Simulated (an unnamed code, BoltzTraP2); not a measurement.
# Strain and the band edges of NaTlCl2 (invented, CuAu-ordered zincblende type)

Wanted: volume and shear deformation potentials of NaTlCl2 (invented, CuAu-ordered zincblende type), with elastic constants from the same runs. The cell was relaxed beforehand at this level; its volume lies 10.2 % under that of the starting entry.

Main program and level: unnamed code; DFT LDA, scalar-relativistic, plane waves, PAW.

## (1) The starting structure

It takes space group P-4m2 (No. 115, tetragonal). The conventional cell has a = 4.545 Å, b = 4.545 Å, c = 6.458 Å, α = 90.00°, β = 90.00°, γ = 90.00°. Nearest to Na lie 4 Cl at 2.63 Å. Tl has 4 Cl at 2.96 Å nearest. Nearest to Cl lie 2 Na at 2.63 Å and 2 Tl at 2.96 Å. Farther neighbours and most contacts between anions are not listed.

## (2) Tight relaxation

The runs that follow take small differences, which need a base closer to rest than an ordinary relaxation gives.

input.yaml reads:

```yaml
crystal:
  lattice:
    - [4.5447756221, 0.0, 0.0]
    - [0.0, 4.5447756221, 0.0]
    - [0.0, 0.0, 6.4584046359]
  atoms:
    - { symbol: Na, position: [0.0, 0.0, 0.0] }
    - { symbol: Tl, position: [0.5, 0.5, 0.5] }
    - { symbol: Cl, position: [0.0, 0.5, 0.2055821477] }
    - { symbol: Cl, position: [0.5, 0.0, 0.7944178523] }
kpoints:
  mp_grid: { grid: [6, 6, 4] }
hamiltonian:
  xc: lda
scf:
  occupations: { method: fixed }
output:
  forces: true
  stress: true
  eigenvalues: true
relax:
  adjacent_minimum: "off"
  f_tol: 0.001
  max_steps: 60
  cell: { stress_tol: 0.01 }
```

Launch:

```sh
> dft run input.yaml --threads 2 --pin off --max-ram 5120MiB --backend cpu --events-out ev --progress --plain --runs-dir out
```

Numbers of over 12 decimals in the logs are rounded to 6 here.

The log of the run:

```text
Engine: dft, aarch64-unknown-linux-gnu
Pseudopotentials: kind: paw
Pseudopotential: Na, paw, valence charge 9, recommended cutoff 420 eV (normal), Na.paw
Pseudopotential: Tl, paw, valence charge 13, recommended cutoff 420 eV (normal), Tl.paw
Pseudopotential: Cl, paw, valence charge 7, recommended cutoff 420 eV (normal), Cl.paw
Functional definition: SPW92
  exchange = slater_x
[...]
cell:  # Å, volume = 132.8480 Å³
    - [4.436733, 0, -1.466880951738769e-17]
    - [0, 4.436733, 0]
    - [-2.0845277141857123e-17, 0, 6.748830]
  atoms:
    - { symbol: Na, position: [0, 0, 0] }
    - { symbol: Tl, position: [0.500000, 0.500000, 0.500000] }
    - { symbol: Cl, position: [-1.3225978511725722e-19, 0.500000, 0.208935] }
    - { symbol: Cl, position: [0.500000, 0, 0.791065] }
[key lines of the parts left out:]
SCF converged after 5 iterations
Free energy (F): -14706.121095 eV
Fermi energy:    1.472776 eV
P = ⅓ Tr σ = 0.0000 GPa (0.000 kbar)
```

Run time: 45 s. Hardware: 2 threads of Arm Neoverse V1, shared host; peak memory 0.38 GiB; 88 s of CPU time.

The steps of the relaxation:

```csv
step,energy less that of the first step (eV),largest force component (eV/Å),pressure (GPa),volume (Å³)
1,0.0000,0.0030,-0.02,133.40
2,0.0000,0.0012,-0.01,133.32
3,0.0000,0.0007,0.00,133.21
4,-0.0001,0.0040,-0.01,133.27
5,-0.0002,0.0198,-0.12,133.45
6,-0.0004,0.0064,-0.02,133.22
7,-0.0006,0.0034,-0.02,133.06
8,-0.0006,0.0006,-0.01,132.80
9,-0.0006,0.0000,0.00,132.86
10,-0.0006,0.0001,0.00,132.85
11*,-0.0006,0.0001,0.00,132.85
```

Relaxation steps marked * repeat the geometry before them on a plane-wave basis chosen anew for their cell, so energy and pressure can jump there.

Forces are held to the 8 operations that the run works with; a distortion that breaks them can't arise in this run.

```csv
"conventional cell, symmetrised",before,after,change
a (Å),4.545,4.437,-2.4 %
b (Å),4.545,4.437,-2.4 %
c (Å),6.458,6.749,+4.5 %
volume (Å³/atom),33.35,33.21,-0.4 %
```

The atoms that moved most (Å, as changes of fractional coordinates times the final cell):

```csv
atom,dx,dy,dz,length
Cl4,0.000,0.000,-0.023,0.023
Cl3,0.000,0.000,0.023,0.023
```

The relaxed structure:

```xyz
4
Lattice="4.4367 0.0000 0.0000 0.0000 4.4367 0.0000 0.0000 0.0000 6.7488" Properties=species:S:1:pos:R:3 pbc="T T T"
Na    0.0000    0.0000    0.0000
Tl    2.2184    2.2184    3.3744
Cl    0.0000    2.2184    1.4101
Cl    2.2184    0.0000    5.3388
```

This step gave:

```yaml
free_energy: -14706.1211 eV
pressure: 3.09e-6 GPa
energy_per_atom: -3676.5303 eV
volume_per_atom: 33.21 Å³
vbm_k: -0.5, -0.5, -0.5
cbm_k: 0, 0, -0.5
gap_on_the_ground_state_mesh: 3.017 eV
direct_gap_on_the_ground_state_mesh: 3.402 eV
```

## (3) Curvature at the band edges

The curvature is taken from levels at small steps around each extremum, in 13 directions and at two step lengths.

input.yaml reads:

```yaml
crystal:
  lattice:
    - [4.4367331918, 0.0, 0.0]
    - [0.0, 4.4367331918, 0.0]
    - [0.0, 0.0, 6.7488301537]
  atoms:
    - { symbol: Na, position: [0.0, 0.0, 0.0] }
    - { symbol: Tl, position: [0.5, 0.5, 0.5] }
    - { symbol: Cl, position: [0.0, 0.5, 0.2089353887] }
    - { symbol: Cl, position: [0.5, 0.0, 0.7910646113] }
kpoints:
  mp_grid: { grid: [6, 6, 4] }
hamiltonian:
  xc: lda
scf:
  occupations: { method: gaussian, width: 0.01 }
  n_extra_bands: 10
output:
  eigenvalues: true
  eigenstates:
    kpoints:
      - [0.0, 0.0, -0.5]
      - [0.005649024, 0.0, -0.5]
      - [0.0, 0.005649024, -0.5]
      - [0.0, 0.0, -0.491407123]
      - [0.003994463, 0.003994463, -0.5]
      - [0.003994463, -0.003994463, -0.5]
      - [0.003994463, 0.0, -0.493923918]
      - [0.003994463, 0.0, -0.506076082]
      [... 257 more points cut here ...]
checkpoint:
  read: start.run
  write: ck
  compress: false
  write_wavefunctions: false
  write_every: 100000
```

The log of the run:

```text
[...]
Crystal: 4 atoms, lattice volume = 132.848 Å³
Basis set: ecut = 420 eV, 2607 PW (Γ)
Bands: 28, of which v1, the nominal top of the filled ones, is band 18 counted from 1 (17 counted from 0)
Symmetry: 8 space group operations
[...]
k-points: 30 of 144 (time reversal used)
[...]
--- Band table (eV; the first three rows and the last of 30) ---
  k-point 0: bands = [... 14 lower, -0.3579, -0.0893, -0.0893, 0.3321, 5.1918, 6.4209, 7.0717, 7.0717, ... 6 higher]
  k-point 1: bands = [... 14 lower, -0.4911, -0.1572, -0.1572, 0.7524, 4.8307, 6.7724, 7.1000, 7.1000, ... 6 higher]
  k-point 2: bands = [... 14 lower, -0.3774, -0.2785, -0.2785, 1.0876, 4.4898, 7.1290, 7.1290, 7.2260, ... 6 higher]
  k-point 29: bands = [... 14 lower, -0.7373, -0.7373, -0.6093, 1.4728, 5.2937, 5.2937, 7.8977, 8.1553, ... 6 higher]
[key lines of the parts left out:]
SCF converged after 2 iterations
Free energy (F): -14706.121095 eV
Fermi energy:    2.981266 eV
```

Elapsed: 40 s, on 2 threads; peak memory 0.67 GiB; 79 s of CPU time.

This step gave:

| Item | Value |
| --- | --- |
| gap | 3.017 eV |
| least direct gap at the extrema | 3.402 eV |

Principal masses from central differences at 0.008 and 0.03 1/Å; none where several bands meet, where no mass tensor could be fitted or where the gap at the point is too small for a parabola. Band extrema:

```csv
band,point,k1,k2,k3,valleys in the zone,degeneracy,E - E_VBM (eV),direct gap there (eV),m1 (m_e),m2 (m_e),m3 (m_e),DOS mass of one valley (m_e),conductivity mass (m_e),non-parabolicity (1/eV)
conduction,Z,0,0,-0.5,1,1,3.017,3.402,0.453,0.453,0.486,0.464,0.463,-
conduction,M,-0.5,-0.5,0,1,2,3.226,3.642,-,-,-,-,-,-
conduction,R,0,-0.5,-0.5,2,1,3.312,4.057,0.675,1.28,47.3,3.44,1.31,-
valence,A,-0.5,-0.5,-0.5,1,1,0,3.821,0.908,1.89,1.89,1.48,1.39,-
valence,"(0.13,-0.5,0)",0.1305,-0.5,0,4,1,-0.2103,3.522,1.11,2.35,4.15,2.21,1.92,-
```

The refined gap is 3.017 eV, within a few meV of the value on the ground-state mesh. Spin–orbit coupling is left out, and with these heavy atoms it can move the edges and change the masses.

## (4) Strained cell: uniform, +0.5 %

Uniform scaling of the cell gives the volume potentials and the stiffness against it.

The cell differs from the one that the last finished run ended in (a 4.437 → 4.459 Å, b 4.437 → 4.459 Å, c 6.749 → 6.783 Å).

input.yaml reads:

```yaml
crystal:
  lattice:
    - [4.4589168577, 0.0, 0.0]
    - [0.0, 4.4589168577, 0.0]
    - [0.0, 0.0, 6.7825743045]
  atoms:
    - { symbol: Na, position: [0.0, 0.0, 0.0] }
    - { symbol: Tl, position: [0.5, 0.5, 0.5] }
    - { symbol: Cl, position: [0.0, 0.5, 0.2089353887] }
    - { symbol: Cl, position: [0.5, 0.0, 0.7910646113] }
kpoints:
  mp_grid: { grid: [4, 4, 4] }
hamiltonian:
  xc: lda
scf:
  occupations: { method: gaussian, width: 0.01 }
  n_extra_bands: 8
output:
  forces: true
  stress: true
  eigenvalues: true
  eigenstates:
    kpoints:
      - [0.0, 0.0, 0.5]
      - [0.5, 0.5, 0.0]
      - [0.0, 0.5, 0.5]
      - [0.5, 0.0, 0.5]
      - [0.5, 0.5, 0.5]
  write_potential: true
  volumetric_format: npy
relax:
  adjacent_minimum: "off"
  f_tol: 0.002
  max_steps: 30
```

The log of the run:

```text
[...]
--- Relaxed structure (3 steps of the walk, 3 accepted, 0 SCFs on fresh bases) ---
  F+E_penalty+E_count = -14706.11920892 eV   max|allowed force component| = 9.352e-6 eV/Å
  atoms:
    - { symbol: Na, position: [0, 0.0, 0.0] }
    - { symbol: Tl, position: [0.500000, 0.500000, 0.500000] }
    - { symbol: Cl, position: [0, 0.500000, 0.209663] }
    - { symbol: Cl, position: [0.500000, 0.0, 0.790337] }
[key lines of the parts left out:]
SCF converged after 4 iterations
Free energy (F): -14706.119209 eV
Fermi energy:    2.851407 eV
P = ⅓ Tr σ = -0.2783 GPa (-2.783 kbar)
```

The job ended after 8.7 s (2 threads; peak memory 0.36 GiB; 17 s of CPU time).

No atom moved by 0.005 Å in the relaxation.

A gap read on the k-mesh alone can miss the band edges.

From the run's Fermi level; bands 1 to 18 are filled. Levels at the listed points:

```csv
k1,k2,k3,band 16 (eV),band 17 (eV),band 18 (eV),band 19 (eV),band 20 (eV),band 21 (eV)
0,0,0.5,-3.221,-3.221,-1.896,1.517,4.128,4.128
0.5,0.5,0,-3.609,-3.47,-1.917,1.744,1.744,4.938
0,0.5,0.5,-3.227,-3.159,-2.244,1.822,3.507,4.17
0.5,0,0.5,-3.227,-3.159,-2.244,1.822,3.507,4.17
0.5,0.5,0.5,-3.669,-3.546,-1.517,2.322,2.322,4.892
```

The pressure is -0.28 GPa.

## (5) Strained cell: uniform, -0.5 %

The same strain reversed: the difference of the two runs gives the linear term.

The cell differs from the one that the last finished run ended in (a 4.459 → 4.415 Å, b 4.459 → 4.415 Å, c 6.783 → 6.715 Å).

input.yaml: that of step 4 with these lines changed.

```diff
@@ -2,5 +2,5 @@
   lattice:
-    - [4.4589168577, 0.0, 0.0]
-    - [0.0, 4.4589168577, 0.0]
-    - [0.0, 0.0, 6.7825743045]
+    - [4.4145495258, 0.0, 0.0]
+    - [0.0, 4.4145495258, 0.0]
+    - [0.0, 0.0, 6.715086003]
   atoms:
```

The log of the run:

```text
[...]
Crystal: 4 atoms, lattice volume = 130.865 Å³
Basis set: ecut = 420 eV, 2591 PW (Γ)
Bands: 26, of which v1, the nominal top of the filled ones, is band 18 counted from 1 (17 counted from 0)
Symmetry: 8 space group operations
[...]
k-points: 18 of 64 (time reversal used)
[...]
k-point 17: bands = [... 14 lower, -0.6547, -0.6547, -0.5216, 1.6151, 5.4165, 5.4165, 8.0537, 8.2739, ... 4 higher]
--- Relaxed structure (3 steps of the walk, 3 accepted, 0 SCFs on fresh bases) ---
  F+E_penalty+E_count = -14706.11912946 eV   max|allowed force component| = 7.419e-6 eV/Å
  atoms:
    - { symbol: Na, position: [0, 0.0, 0] }
    - { symbol: Tl, position: [0.5, 0.5, 0.500000] }
    - { symbol: Cl, position: [0, 0.5, 0.208224] }
    - { symbol: Cl, position: [0.5, 0.0, 0.791776] }
[key lines of the parts left out:]
SCF converged after 4 iterations
Free energy (F): -14706.119129 eV
Fermi energy:    3.114476 eV
P = ⅓ Tr σ = 0.3012 GPa (3.012 kbar)
```

Run time: 8.5 s. Hardware: 2 threads; peak memory 0.35 GiB; 17 s of CPU time.

No atom moved by 0.005 Å in the relaxation.

From the run's Fermi level; bands 1 to 18 are filled. Levels at the listed points:

```csv
k1,k2,k3,band 16 (eV),band 17 (eV),band 18 (eV),band 19 (eV),band 20 (eV),band 21 (eV)
0,0,0.5,-3.299,-3.299,-1.891,1.499,4.168,4.168
0.5,0.5,0,-3.704,-3.56,-1.932,1.689,1.689,4.998
0,0.5,0.5,-3.307,-3.233,-2.262,1.785,3.541,4.204
0.5,0,0.5,-3.307,-3.233,-2.262,1.785,3.541,4.204
0.5,0.5,0.5,-3.769,-3.636,-1.499,2.302,2.302,4.939
```

The pressure is 0.30 GPa.

## (6) Strained cell: along x, +0.5 %

A stretch along x gives the potentials and stresses for that axis.

The cell differs from the one that the last finished run ended in (a 4.415 → 4.459 Å, b 4.415 → 4.437 Å, c 6.715 → 6.749 Å).

input.yaml: that of step 5 with these lines changed.

```diff
@@ -2,5 +2,5 @@
   lattice:
-    - [4.4145495258, 0.0, 0.0]
-    - [0.0, 4.4145495258, 0.0]
-    - [0.0, 0.0, 6.715086003]
+    - [4.4589168577, 0.0, 0.0]
+    - [0.0, 4.4367331918, 0.0]
+    - [0.0, 0.0, 6.7488301537]
   atoms:
```

The log of the run:

```text
[...]
Crystal: 4 atoms, lattice volume = 133.512 Å³
Basis set: ecut = 420 eV, 2623 PW (Γ)
Bands: 26, of which v1, the nominal top of the filled ones, is band 18 counted from 1 (17 counted from 0)
Symmetry: 4 space group operations
[...]
k-points: 27 of 64 (time reversal used)
[...]
--- Relaxed structure (4 steps of the walk, 4 accepted, 0 SCFs on fresh bases) ---
  F+E_penalty+E_count = -14706.12075607 eV   max|allowed force component| = 5.551e-4 eV/Å
  atoms:
    - { symbol: Na, position: [-1.2547914391565943e-19, 0.0, -0.000497818] }
    - { symbol: Tl, position: [0.5, 0.5, 0.499511] }
    - { symbol: Cl, position: [1.5164975973280463e-19, 0.5, 0.209537] }
    - { symbol: Cl, position: [0.5, 0.0, 0.791450] }
[key lines of the parts left out:]
SCF converged after 4 iterations
Free energy (F): -14706.120756 eV
Fermi energy:    2.939282 eV
P = ⅓ Tr σ = -0.0908 GPa (-0.908 kbar)
```

It took 16 s on 2 threads; peak memory 0.38 GiB; 31 s of CPU time.

No atom moved by 0.005 Å in the relaxation.

From the run's Fermi level; bands 1 to 18 are filled. Levels at the listed points:

```csv
k1,k2,k3,band 16 (eV),band 17 (eV),band 18 (eV),band 19 (eV),band 20 (eV),band 21 (eV)
0,0,0.5,-3.259,-3.243,-1.895,1.509,4.117,4.156
0.5,0.5,0,-3.64,-3.5,-1.921,1.711,1.74,4.959
0,0.5,0.5,-3.264,-3.194,-2.256,1.811,3.517,4.16
0.5,0,0.5,-3.252,-3.182,-2.245,1.82,3.51,4.186
0.5,0.5,0.5,-3.703,-3.576,-1.509,2.303,2.336,4.912
```

## (7) Strained cell: along x, -0.5 %

The same strain reversed: the difference of the two runs gives the linear term.

The cell differs from the one that the last finished run ended in (a 4.459 → 4.415 Å).

input.yaml: that of step 6 with these lines changed.

```diff
@@ -2,3 +2,3 @@
   lattice:
-    - [4.4589168577, 0.0, 0.0]
+    - [4.4145495258, 0.0, 0.0]
     - [0.0, 4.4367331918, 0.0]
```

The log of the run:

```text
[...]
Crystal: 4 atoms, lattice volume = 132.184 Å³
Basis set: ecut = 420 eV, 2599 PW (Γ)
Bands: 26, of which v1, the nominal top of the filled ones, is band 18 counted from 1 (17 counted from 0)
Symmetry: 4 space group operations
[...]
k-points: 27 of 64 (time reversal used)
[...]
k-point 26: bands = [... 14 lower, -0.7100, -0.7095, -0.5810, 1.5162, 5.3117, 5.3453, 7.9445, 8.1967, ... 4 higher]
--- Relaxed structure (4 steps of the walk, 4 accepted, 0 SCFs on fresh bases) ---
  F+E_penalty+E_count = -14706.12075334 eV   max|allowed force component| = 4.870e-4 eV/Å
  atoms:
    - { symbol: Na, position: [0.0, 0.0, 0.00051561] }
    - { symbol: Tl, position: [0.5, 0.5, 0.500488] }
    - { symbol: Cl, position: [0.0, 0.5, 0.208332] }
    - { symbol: Cl, position: [0.5, 0.0, 0.790664] }
[key lines of the parts left out:]
SCF converged after 4 iterations
Free energy (F): -14706.120753 eV
Fermi energy:    3.023833 eV
P = ⅓ Tr σ = 0.0935 GPa (0.935 kbar)
```

It took 15 s on 2 threads; peak memory 0.38 GiB; 30 s of CPU time.

No atom moved by 0.005 Å in the relaxation.

From the run's Fermi level; bands 1 to 18 are filled. Levels at the listed points:

```csv
k1,k2,k3,band 16 (eV),band 17 (eV),band 18 (eV),band 19 (eV),band 20 (eV),band 21 (eV)
0,0,0.5,-3.276,-3.26,-1.892,1.508,4.139,4.179
0.5,0.5,0,-3.67,-3.529,-1.928,1.694,1.723,4.992
0,0.5,0.5,-3.27,-3.197,-2.249,1.797,3.531,4.215
0.5,0,0.5,-3.282,-3.21,-2.26,1.787,3.537,4.189
0.5,0.5,0.5,-3.733,-3.605,-1.508,2.288,2.321,4.921
```

## (8) Strained cell: along z, +0.5 %

A stretch along z gives the potentials and stresses for that axis.

The cell differs from the one that the last finished run ended in (a 4.415 → 4.437 Å, c 6.749 → 6.783 Å).

input.yaml: that of step 7 with these lines changed.

```diff
@@ -2,5 +2,5 @@
   lattice:
-    - [4.4145495258, 0.0, 0.0]
+    - [4.4367331918, 0.0, 0.0]
     - [0.0, 4.4367331918, 0.0]
-    - [0.0, 0.0, 6.7488301537]
+    - [0.0, 0.0, 6.7825743045]
   atoms:
```

The log of the run:

```text
[...]
Crystal: 4 atoms, lattice volume = 133.512 Å³
Basis set: ecut = 420 eV, 2623 PW (Γ)
Bands: 26, of which v1, the nominal top of the filled ones, is band 18 counted from 1 (17 counted from 0)
Symmetry: 8 space group operations
[...]
k-points: 18 of 64 (time reversal used)
[...]
k-point 17: bands = [... 14 lower, -0.7637, -0.7637, -0.6389, 1.4178, 5.2408, 5.2408, 7.8347, 8.1106, ... 4 higher]
--- Relaxed structure (2 steps of the walk, 2 accepted, 0 SCFs on fresh bases) ---
  F+E_penalty+E_count = -14706.12071861 eV   max|allowed force component| = 1.601e-3 eV/Å
  atoms:
    - { symbol: Na, position: [0, 0.0, 0.0] }
    - { symbol: Tl, position: [0.5, 0.5, 0.500000] }
    - { symbol: Cl, position: [0, 0.5, 0.209369] }
    - { symbol: Cl, position: [0.5, 0.0, 0.790631] }
[key lines of the parts left out:]
SCF converged after 4 iterations
Free energy (F): -14706.120719 eV
Fermi energy:    2.934025 eV
P = ⅓ Tr σ = -0.1050 GPa (-1.050 kbar)
```

The job ended after 6.5 s (2 threads; peak memory 0.36 GiB).

From the run's Fermi level; bands 1 to 18 are filled. Levels at the listed points:

```csv
k1,k2,k3,band 16 (eV),band 17 (eV),band 18 (eV),band 19 (eV),band 20 (eV),band 21 (eV)
0,0,0.5,-3.237,-3.237,-1.893,1.516,4.15,4.15
0.5,0.5,0,-3.638,-3.498,-1.925,1.726,1.726,4.969
0,0.5,0.5,-3.244,-3.174,-2.248,1.798,3.528,4.199
0.5,0,0.5,-3.244,-3.174,-2.248,1.798,3.528,4.199
0.5,0.5,0.5,-3.698,-3.573,-1.516,2.307,2.307,4.901
```

(Part 1 of 2 ends here.)

[Launcher and loader lines and one remark on files are left out of these logs.]

[Logs are printed without paths, hosts, clocks, repeated set-up lines and the standing remarks that a program may print on its own settings, such as how far it seeks lower states.]

[Hosts, paths, dates, database ids (printed as entryN), source tags and the programs' standing remarks are cut or masked in the printed files.]
